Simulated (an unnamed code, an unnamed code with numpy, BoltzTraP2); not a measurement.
# Carriers in Lu2PN (invented, CuAu-ordered zincblende type), part 3 of 3

Aim: where do the bands of Lu2PN (invented, CuAu-ordered zincblende type) have their extrema, how heavy are electrons and holes, and what Seebeck coefficient follows?

unnamed code; DFT PBE, scalar-relativistic, plane waves, PAW.

So far, gap on the ground-state mesh (eV): step 2 (a first look on a coarse mesh) 0.957; step 3 (rough relaxation) 0.314; step 4 (relaxing the structure) 0.358; step 5 (tighter thresholds) 0.368. The relaxed cell has a = 3.991, c = 5.542 Å (conventional setting).

## Step 7: Curvature at the band edges

The curvature is taken from levels at small steps around each extremum, in 13 directions and at two step lengths.

input.yaml reads:

```yaml
crystal:
  lattice:
    - [3.9910995281, 0.0, 0.0]
    - [0.0, 3.9910995281, 0.0]
    - [0.0, 0.0, 5.5415306974]
  atoms:
    - { symbol: "N", position: [0.0, 0.0, 0.0] }
    - { symbol: P, position: [0.5, 0.5, 0.5] }
    - { symbol: Lu, position: [0.0, 0.5, 0.1951219788] }
    - { symbol: Lu, position: [0.5, 0.0, 0.8048780212] }
kpoints:
  mp_grid: { grid: [10, 10, 6] }
hamiltonian:
  xc: pbe
scf:
  occupations: { method: gaussian, width: 0.01 }
  n_extra_bands: 10
output:
  eigenvalues: true
  eigenstates:
    kpoints:
      - [0.0, 0.0, 0.0]
      - [0.005081626, 0.0, 0.0]
      - [0.0, 0.005081626, 0.0]
      - [0.0, 0.0, 0.007055696]
      - [0.003593252, 0.003593252, 0.0]
      - [0.003593252, -0.003593252, 0.0]
      - [0.003593252, 0.0, 0.004989131]
      - [0.003593252, 0.0, -0.004989131]
      [... 151 more points cut here ...]
checkpoint:
  read: start.run
  write: ck
  compress: false
  write_wavefunctions: false
  write_every: 100000
```

Started as:

```console
dft run input.yaml --threads 2 --pin off --max-ram 5120MiB --backend cpu --events-out ev --progress --plain --runs-dir out
```

Numbers of over 12 decimals in the logs are rounded to 6 here.

Output:

```text
[...]
Crystal: 4 atoms, lattice volume = 88.270 Å³
Basis set: ecut = 420 eV, 1723 PW (Γ)
Bands: 40, of which v1, the nominal top of the filled ones, is band 30 counted from 1 (29 counted from 0)
Symmetry: 8 space group operations
[...]
k-points: 84 of 600 (time reversal used)
[...]
SCF iter   3: F=-30609.264337 eV  HF=-30609.264337 eV  |F-HF|=7.97e-10  |Δ(HF+E_count)|=   1.51e-9  Δρ=1.70e-6  dr2=1.18e-9  ethr=8.69e-12  ⟨swp⟩=1.4  Hψ=8738  notcnv=0
SCF 1 converged in 3 iterations: F = -30609.264337 eV  dr2 = 1.18e-9
[...]
SCF converged after 3 iterations
Free energy (F): -30609.264337 eV
[...]
Internal energy: -30609.264337 eV  (E = F + TS)
E sigma→0 (E₀):  -30609.264337 eV
Fermi energy:    9.957334 eV
[...]
--- Band table (eV; the first three rows and the last of 84) ---
  k-point 0: bands = [... 26 lower, 8.1727, 8.3910, 9.7368, 9.7368, 10.1413, 12.8305, 13.4472, 13.9312, ... 6 higher]
  k-point 1: bands = [... 26 lower, 8.1941, 8.1941, 9.6614, 9.6614, 10.6121, 13.0344, 13.7467, 14.0001, ... 6 higher]
  k-point 2: bands = [... 26 lower, 8.2425, 8.2425, 9.5115, 9.5115, 11.2975, 13.5263, 14.1702, 14.2555, ... 6 higher]
  k-point 83: bands = [... 26 lower, 8.3276, 8.3276, 9.0729, 9.4155, 10.8426, 12.1350, 12.9854, 12.9854, ... 6 higher]
```

It took 41 s on 2 threads of Arm Neoverse V2, shared host; peak memory 0.52 GiB.

This step gave:

```yaml
gap: 0.3682 eV
least_direct_gap_at_the_extrema: 0.4045 eV
```

Principal masses from central differences at 0.008 and 0.03 1/Å; none where several bands meet, where no mass tensor could be fitted or where the gap at the point is too small for a parabola. Band extrema:

```csv
band,point,k1,k2,k3,valleys in the zone,degeneracy,E - E_VBM (eV),direct gap there (eV),m1 (m_e),m2 (m_e),m3 (m_e),DOS mass of one valley (m_e),conductivity mass (m_e),non-parabolicity (1/eV)
conduction,Γ,0,0,0,1,1,0.3682,0.4045,0.213,0.73,0.73,0.485,0.404,-
valence,X,0,-0.5,0,2,1,0,2.285,1.05,1.05,7.8,2.05,1.48,-
valence,Γ,0,0,0,1,2,-0.0363,0.4045,-,-,-,-,-,-
```

Cartesian directions of the cell. Directional masses, by row:

```csv
band,point,branch from the edge,offset from the edge (eV),m along 100 (m_e),m along 010 (m_e),m along 001 (m_e),m along 110 (m_e),m along 101 (m_e),m along 011 (m_e),m along 111 (m_e)
conduction,Γ,1,0,0.734,0.734,0.214,0.732,0.33,0.33,0.403
valence,X,1,0,1.05,7.84,1.05,1.85,1.05,1.85,1.47
valence,Γ,1,0,16.5,16.5,1.64,0.668,2.98,2.98,0.852
valence,Γ,2,0,0.321,0.321,1.64,0.602,0.537,0.537,0.743
```

Band alignment, in eV, zero at the valence-band maximum:

```csv
,energy (eV)
conduction Γ,0.37
valence X,0.00
valence Γ,-0.04
valence Γ,-0.04
```

The refined gap is 0.368 eV, within a few meV of the value on the ground-state mesh. Spin–orbit coupling is left out, and with these heavy atoms it can move the edges and change the masses.

## Step 8: Transport from the interpolated bands

Boltzmann transport with one relaxation time: doping only moves the chemical potential, and τ drops out of the Seebeck and Hall coefficients.

This step: DFT PBE, scalar-relativistic, plane waves, PAW (unnamed code with numpy post-processing).

This step gave:

```yaml
hole_density_of_states_mass_at_300_k: 4.19 m_e, all valleys
electron_density_of_states_mass_at_300_k: 0.535 m_e, all valleys; rough where light
gap_used: 0.3682 eV
```

Rigid bands, constant relaxation time; rows that the mesh does not resolve are left out; y agrees with x. Transport, by row, the first 40 of 48 rows:

```csv
T (K),"doping (cm^-3, + holes)",mu - E_VBM (eV),S x (uV/K),S z (uV/K),sigma/tau x (1/(Ω m s)),sigma/tau z (1/(Ω m s)),kappa_e/tau x (W/(m K s)),kappa_e/tau z (W/(m K s)),S² sigma/tau x (W/(m K² s)),S² sigma/tau z (W/(m K² s)),"R_H, B along z (cm³/C)",Lorenz number (1e-8 V²/K²),conductivity mass (m_e),minority/majority carriers,mean S with tau ~ 1/DOS (uV/K)
300,-1.00e21,0.827,-38.5,-29.7,1.91e19,9.60e19,1.47e14,7.07e14,2.83e10,8.44e10,-7.05e-4,2.49,0.63,2.80e-15,2.7
300,-3.00e20,0.6145,-45.8,-47.9,6.28e18,3.34e19,4.55e13,2.39e14,1.32e10,7.69e10,-0.0181,2.39,0.551,3.40e-11,-20.4
300,-1.00e20,0.496,-77.4,-85.5,2.44e18,1.20e19,1.66e13,8.13e13,1.46e10,8.75e10,-0.0624,2.26,0.502,1.00e-8,-46.2
300,-3.00e19,0.4207,-140.2,-151,8.34e17,3.72e18,5.06e12,2.36e13,1.64e10,8.49e10,-0.211,2.08,0.47,6.10e-7,-101.3
300,-1.00e19,0.377,-218.7,-230.2,2.94e17,1.26e18,1.67e12,7.61e12,1.41e10,6.67e10,-0.633,1.98,0.458,1.00e-5,-175.3
300,-3.00e18,0.3401,-315.8,-327.8,9.03e16,3.80e17,5.03e11,2.25e12,9.01e9,4.08e10,-2.11,1.94,0.453,1.40e-4,-270.3
300,-1.00e18,0.31,-407.3,-420.2,3.04e16,1.27e17,1.85e11,7.68e11,5.04e9,2.24e10,-6.3,2.02,0.451,0.0013,-362.2
300,-1.00e17,0.2527,-496.3,-577.9,3.63e15,1.45e16,1.92e11,3.02e11,8.94e8,4.84e9,-49.6,10.5,-,0.11,-547.4
300,1.00e17,0.1954,626.8,217,2.35e15,3.98e15,2.79e11,8.14e11,9.24e8,1.88e8,-8.62,52.6,-,0.11,-574.3
300,1.00e18,0.1388,701.3,667.9,1.77e16,2.18e16,1.28e11,2.54e11,8.70e9,9.72e9,0.661,2.97,1.48,0.0014,487.3
300,3.00e18,0.1104,610.3,585.3,5.29e16,6.48e16,2.89e11,3.74e11,1.97e10,2.22e10,0.229,1.86,1.49,1.50e-4,525.1
300,1.00e19,0.079,507.2,483.3,1.76e17,2.16e17,9.26e11,1.10e12,4.54e10,5.04e10,0.0683,1.73,1.49,1.40e-5,438.8
300,3.00e19,0.0499,413,389.6,5.31e17,6.45e17,2.77e12,3.24e12,9.06e10,9.78e10,0.0222,1.71,1.49,1.50e-6,347.7
300,1.00e20,0.0164,310.8,288.7,1.78e18,2.12e18,9.23e12,1.07e13,1.72e11,1.77e11,0.00608,1.71,1.48,1.20e-7,251.1
300,3.00e20,-0.0185,219.1,200.5,5.45e18,6.20e18,2.80e13,3.17e13,2.62e11,2.49e11,0.00161,1.71,1.48,1.00e-8,172.5
300,1.00e21,-0.0712,121.6,111.3,1.85e19,1.91e19,1.01e14,1.05e14,2.73e11,2.37e11,3.17e-4,1.83,1.51,4.10e-10,96.3
600,-1.00e21,0.8095,-77.5,-59,1.92e19,9.26e19,3.10e14,1.33e15,1.15e11,3.23e11,-4.86e-4,2.48,0.646,1.10e-7,0.2
600,-3.00e20,0.6008,-94.8,-94.5,6.22e18,3.27e19,9.31e13,4.50e14,5.58e10,2.92e11,-0.016,2.35,0.562,2.00e-5,-42.9
600,-1.00e20,0.4742,-144.8,-153.1,2.32e18,1.16e19,3.18e13,1.50e14,4.86e10,2.72e11,-0.0591,2.19,0.52,7.10e-4,-94.5
600,-3.00e19,0.3819,-216.2,-235.5,7.68e17,3.64e18,1.45e13,5.00e13,3.59e10,2.02e11,-0.199,2.54,0.497,0.014,-173.4
600,-1.00e19,0.3216,-225.3,-298.3,3.15e17,1.39e18,1.83e13,3.27e13,1.60e10,1.24e11,-0.467,5.72,-,0.12,-248.9
600,-3.00e18,0.2841,-102.8,-302.2,1.99e17,7.50e17,2.66e13,3.98e13,2.10e9,6.85e10,-0.597,13.5,-,0.48,-299.3
600,-1.00e18,0.2713,-19,-283.1,1.81e17,6.18e17,2.90e13,4.51e13,65500000,4.96e10,-0.561,17.5,-,0.78,-315
600,-1.00e17,0.2654,25.5,-268.7,1.77e17,5.69e17,2.97e13,4.79e13,1.15e8,4.11e10,-0.526,19.4,-,0.98,-321.5
600,1.00e17,0.2641,35.7,-265,1.76e17,5.59e17,2.99e13,4.85e13,2.25e8,3.93e10,-0.516,19.8,-,0.98,-322.9
600,1.00e18,0.2583,82.8,-245.5,1.74e17,5.18e17,3.03e13,5.14e13,1.19e9,3.13e10,-0.469,21.5,-,0.78,-328.7
600,3.00e18,0.2458,185.4,-188,1.76e17,4.51e17,3.00e13,5.76e13,6.06e9,1.59e10,-0.346,24.4,-,0.49,-338.4
600,1.00e19,0.2109,399.4,70.2,2.39e17,3.86e17,2.34e13,6.58e13,3.81e10,1.91e9,-0.0647,21.7,-,0.13,-326.8
600,3.00e19,0.1598,455.5,352.2,5.48e17,6.21e17,1.44e13,4.38e13,1.14e11,7.70e10,0.015,7.05,1.5,0.018,-90.2
600,1.00e20,0.0967,378.4,350.8,1.75e18,1.82e18,1.95e13,2.77e13,2.51e11,2.25e11,0.00712,2.08,1.59,0.0016,235.7
600,3.00e20,0.0353,287,267.8,5.22e18,5.32e18,5.14e13,4.80e13,4.30e11,3.82e11,0.0025,1.59,1.61,1.70e-4,231.1
600,1.00e21,-0.0435,187,169.5,1.71e19,1.67e19,1.76e14,1.46e14,5.99e11,4.81e11,8.68e-4,1.63,1.66,1.10e-5,145.1
900,-1.00e21,0.7828,-113.6,-86.8,1.90e19,8.72e19,4.58e14,1.78e15,2.46e11,6.57e11,-1.62e-4,2.39,0.675,5.40e-5,-12
900,-3.00e20,0.5746,-144.7,-136.8,6.15e18,3.13e19,1.60e14,6.35e14,1.29e11,5.85e11,-0.0127,2.44,0.584,0.0026,-66.9
900,-1.00e20,0.4405,-176.8,-198.7,2.36e18,1.16e19,1.03e14,2.68e14,7.39e10,4.58e11,-0.0455,3.22,-,0.043,-130.9
900,-3.00e19,0.3535,-109.7,-235.4,1.22e18,5.13e18,1.45e14,2.21e14,1.46e10,2.84e11,-0.0805,7.52,-,0.31,-191.3
900,-1.00e19,0.3215,-19.5,-228.7,1.04e18,3.78e18,1.68e14,2.48e14,3.95e8,1.98e11,-0.0768,11.1,-,0.67,-214.8
900,-3.00e18,0.3101,22.6,-219.9,1.00e18,3.41e18,1.73e14,2.62e14,5.14e8,1.65e11,-0.0706,12.5,-,0.89,-222.8
900,-1.00e18,0.3069,35.3,-216.6,9.99e17,3.31e18,1.75e14,2.67e14,1.24e9,1.55e11,-0.0684,12.9,-,0.96,-225
900,-1.00e17,0.3054,41,-215,9.97e17,3.27e18,1.75e14,2.69e14,1.68e9,1.51e11,-0.0673,13.1,-,1,-225.9
```

Mean of the diagonal. Table of Seebeck coefficient by p-type doping:

```csv
p-type doping (cm^-3),300 K (μV/K),600 K (μV/K),900 K (μV/K)
1.0e17,490,-64.5,-43.3
1.0e18,690,-26.6,-38.9
3.0e18,602,60.9,-28.9
1.0e19,499,290,7.1
3.0e19,405,421,106
1.0e20,303,369,279
3.0e20,213,281,301
1.0e21,118,181,218
```

Density of states against energy, zero at the valence-band maximum; read off at these points:

```csv
energy (eV),density of states (states/eV/cell)
-1.50,3.23
-1.40,4.96
-1.32,6.57
-1.30,6.32
-1.20,4.75
-1.10,3.91
-1.00,5.83
-0.90,4.81
-0.80,3.86
-0.70,2.50
-0.60,4.22
-0.50,4.55
-0.40,5.05
-0.38,5.74
-0.30,3.92
-0.20,2.88
-0.10,1.83
0.00,0.118
0.10,0
0.20,0
0.30,0
0.40,0.041
0.50,0.118
0.60,0.181
0.70,0.249
0.80,0.416
0.90,0.62
1.00,1.62
1.02,1.78
1.10,1.44
1.20,1.28
1.30,1.15
1.40,1.17
1.50,1.10
1.60,1.01
1.70,0.957
1.80,0.973
```

The hot, lightly doped rows show conduction by both carriers. Its onset is set by the gap, which a semilocal level does not get right.

Settings: bands on 14×14×10 points, 1384 star functions (5 a point), sums on 81×81×60; no shift of the gap.

The thermal density-of-states mass of electrons, 0.54 mₑ, agrees with 0.48 mₑ from the curvature and the valley count.

## Step 9: The same bands in BoltzTraP2

BoltzTraP2 reads the same dense bands, as an independent check.

This step: DFT PBE, scalar-relativistic, plane waves, PAW; rigid bands, constant relaxation time (BoltzTraP2 26.3.1).

Started as:

```console
btp2 -vv -n 2 interpolate -m 3 -e -0.1 -E 0.1 boltztrap.boltztrap
btp2 -vv -n 2 integrate interpolation.bt2 300:801:250
```

Output:

```text
[... loader messages cut ...]
INFO    │ successfully loaded a VASP calculation
INFO    │ Fermi energy: 0.365925
INFO    │ Number of independent second-order linear response tensors: 2
INFO    │ Nvalence (before BANDANA) = 60.0
INFO    │ BANDANA output
INFO    │ 24 0.243182 0.274373 True
INFO    │ 25 0.250895 0.300632 True
INFO    │ 26 0.286913 0.330045 True
INFO    │ 27 0.298613 0.338485 True
INFO    │ 28 0.310597 0.357822 True
INFO    │ 29 0.333860 0.359156 True
INFO    │ 30 0.372687 0.469332 True
INFO    │ 31 0.431325 0.501436 True
INFO    │ Nvalence (after BANDANA chops off low and high lying bands) = 12.0
INFO    │ there are 216 irreducible k points in the input
INFO    │ 648 irreducible k points have been requested
INFO    │ 16 unique rotations
INFO    │ 10368 total k points in the sphere
INFO    │ 811 irreducible k points have been generated
INFO    │ the interpolation took 0.0965 s
INFO    │ about to save the results to <dir>
INFO    │ saving the results took 0.031 s
INFO    │ successfully loaded a BT2 calculation
INFO    │ Fermi energy: 0.365925
INFO    │ sucessfully loaded interpolation.bt2
INFO    │ rebuilding the bands took 0.146 s
INFO    │ computing the DOS took 0.0799 s
INFO    │ smoothing the DOS took 0.000493 s
INFO    │ Temperatures: [300. 550. 800.]
INFO    │ Fermi level from DFT: 0.365925
INFO    │ Refined Fermi level: 0.365938
INFO    │ Intrinsic chemical potential for each T: [0.36593843 0.36863901 0.36988864]
INFO    │ Chemical potentials: [0.26674715 0.26722175 0.26769635 0.26817095 0.26864555 0.26912015
INFO    │  ...
INFO    │ computing the FD moments took 0.104 s
INFO    │ trace output file: interpolation.trace
INFO    │ conductivity/seebeck output file: interpolation.condtens
INFO    │ Hall coefficient output file: interpolation.halltens
INFO    │ JSON output file: interpolation.btj
```

The job ended after 3.5 s (2 threads; peak memory 0.59 GiB; 3.7 s of CPU time).

Resolved: 1.6 or more steps of the interpolation mesh to the thermal or Fermi wavevector, and some 400 points in the thermal shell; interpolated between the rows of .condtens and .halltens to the stated doping; y agrees with x. Transport, by row:

```csv
T (K),"doping (cm^-3, + holes)",mu - E_VBM (eV),S x (uV/K),S z (uV/K),sigma/tau x (1/(Ω m s)),sigma/tau z (1/(Ω m s)),kappa_e/tau x (W/(m K s)),kappa_e/tau z (W/(m K s)),"R_H xyz, B along z (cm³/C)",resolved by the mesh
300,-1.00e21,0.8266,-40.3,-26.4,2.02e19,9.79e19,1.39e14,7.09e14,-5.00e-4,no
300,-3.00e20,0.614,-46.9,-36.3,6.45e18,3.52e19,4.40e13,2.34e14,-0.0176,no
300,-1.00e20,0.4962,-74.7,-86.3,2.50e18,1.09e19,1.65e13,8.86e13,-0.0608,no
300,-3.00e19,0.4218,-146.8,-138.4,8.33e17,4.05e18,4.94e12,2.22e13,-0.21,no
300,-1.00e19,0.3773,-222.3,-246.6,2.82e17,1.26e18,1.76e12,5.29e12,-0.656,no
300,-1.00e18,0.3088,-403.1,-464,2.88e16,1.05e17,2.05e11,4.32e11,-6.65,no
300,1.00e18,0.1392,703.1,667.2,1.74e16,2.17e16,1.30e11,2.49e11,0.552,yes
300,1.00e19,0.0793,509.6,482.7,1.74e17,2.14e17,9.17e11,1.11e12,0.0578,yes
300,3.00e19,0.0502,415.4,389,5.24e17,6.42e17,2.74e12,3.30e12,0.0186,yes
300,1.00e20,0.0166,313,288.3,1.77e18,2.12e18,9.15e12,1.09e13,0.005,yes
300,3.00e20,-0.0187,220.8,200.8,5.46e18,6.19e18,2.77e13,3.21e13,0.00129,yes
300,1.00e21,-0.0715,121.2,112.1,1.87e19,1.92e19,1.02e14,1.05e14,3.42e-4,no
550,-1.00e21,0.8131,-70.5,-53.3,1.94e19,9.42e19,2.79e14,1.22e15,-4.69e-4,no
550,-3.00e20,0.6037,-86,-83.8,6.27e18,3.32e19,8.42e13,4.11e14,-0.0163,no
550,-1.00e20,0.4792,-134.1,-145.9,2.36e18,1.14e19,2.87e13,1.40e14,-0.0592,no
550,-3.00e19,0.39,-212.4,-223.3,7.72e17,3.63e18,1.04e13,4.36e13,-0.204,no
550,-1.00e19,0.3299,-259.7,-301.7,2.86e17,1.28e18,9.66e12,2.09e13,-0.552,no
550,-1.00e18,0.2696,-70.1,-312.9,1.22e17,4.26e17,1.79e13,2.72e13,-0.934,no
550,1.00e18,0.2485,116.7,-241,1.11e17,3.10e17,1.96e13,3.47e13,-0.704,no
550,1.00e19,0.1903,473.2,242.8,2.05e17,2.76e17,1.20e13,3.82e13,-0.00915,yes
550,3.00e19,0.1403,462.9,406,5.40e17,5.92e17,8.60e12,2.13e13,0.0166,yes
550,1.00e20,0.0818,371.2,349.1,1.77e18,1.86e18,1.65e13,1.95e13,0.00612,yes
550,3.00e20,0.0248,278.2,260.3,5.30e18,5.48e18,4.73e13,4.45e13,0.00211,yes
550,1.00e21,-0.0495,177.8,162.2,1.75e19,1.72e19,1.65e14,1.42e14,7.42e-4,yes
800,-1.00e21,0.7924,-101.7,-77.9,1.92e19,8.93e19,4.11e14,1.64e15,-2.16e-4,yes
800,-3.00e20,0.5846,-128.6,-122.9,6.19e18,3.18e19,1.34e14,5.73e14,-0.0138,no
800,-1.00e20,0.4523,-175.1,-188.2,2.31e18,1.14e19,6.22e13,2.12e14,-0.0516,no
800,-3.00e19,0.3578,-162.6,-245.7,9.54e17,4.24e18,7.65e13,1.32e14,-0.124,yes
800,-1.00e19,0.3155,-59.6,-248.3,6.94e17,2.63e18,9.96e13,1.48e14,-0.139,no
800,-1.00e18,0.2944,31.2,-228.6,6.40e17,2.10e18,1.08e14,1.68e14,-0.121,no
800,1.00e18,0.2897,53.2,-222.1,6.34e17,2.01e18,1.09e14,1.73e14,-0.115,no
800,1.00e19,0.2688,156.9,-173.8,6.42e17,1.68e18,1.09e14,1.98e14,-0.0785,no
800,3.00e19,0.2321,306.5,-26.6,7.86e17,1.40e18,9.36e13,2.29e14,-0.0205,yes
800,1.00e20,0.1605,378.7,255.5,1.77e18,1.94e18,5.88e13,1.72e14,0.00668,yes
800,3.00e20,0.0822,313.8,277.9,5.01e18,4.86e18,7.35e13,1.04e14,0.00346,yes
800,1.00e21,-0.0149,216.3,192.3,1.63e19,1.50e19,2.08e14,1.64e14,0.00125,yes
```

Where its mesh resolves the carriers it lies within 2 µV/K of the own sums, in the mean over directions.

## Step 10: Results

| Quantity | Value |
| --- | --- |
| gap | 0.368 eV, indirect |
| valence-band maximum | X |
| conduction-band minimum | Γ |
| electron masses (mₑ) | 0.213, 0.73, 0.73 |
| hole masses (mₑ) | 1.05, 1.05, 7.8 |
| hole valleys | 2 |
| Seebeck coefficient at 300 K, n-type 1e19 cm⁻³ (x, y, z) | -219, -219, -230 µV/K |
| Seebeck coefficient at 300 K, p-type 1e19 cm⁻³ (x, y, z) | 507, 507, 483 µV/K |

In words: Lu2PN (invented, CuAu-ordered zincblende type) has an indirect gap of 0.37 eV at this level, from X to Γ, with conductivity masses of 0.40 mₑ (from the curvature) for electrons and 1.5 mₑ for holes. The conduction valley is strongly anisotropic: its heaviest mass is 3.4 times its lightest. At 1e20 cm⁻³ and 300 K the power factor over τ is larger for holes, by a factor of 4.5; equal relaxation times are assumed, which favours heavy bands. At low doping and high temperature, carriers excited across this gap cut the Seebeck coefficient and raise the Lorenz number. BoltzTraP2 and the finer own interpolation differ by 1 µV/K in the median over 5 shared points, 1 at most. Semilocal functionals usually give gaps that are too small, and light masses that are too light along with them. Spin–orbit coupling is left out, which can shift and split bands of the heavier elements. The structure was built on a prototype and is not known to exist; its stability against other structures was not tested. Heavy hole masses rest on level differences of a few meV, which the changing plane-wave count disturbs at this cutoff; they can be off by a quarter.

[Launcher and loader lines and one remark on files are left out of these logs.]

[Logs are printed without paths, hosts, clocks, repeated set-up lines and the standing remarks that a program may print on its own settings, such as how far it seeks lower states.]

[Hosts, paths, dates, database ids (printed as entryN), source tags and the programs' standing remarks are cut or masked in the printed files.]
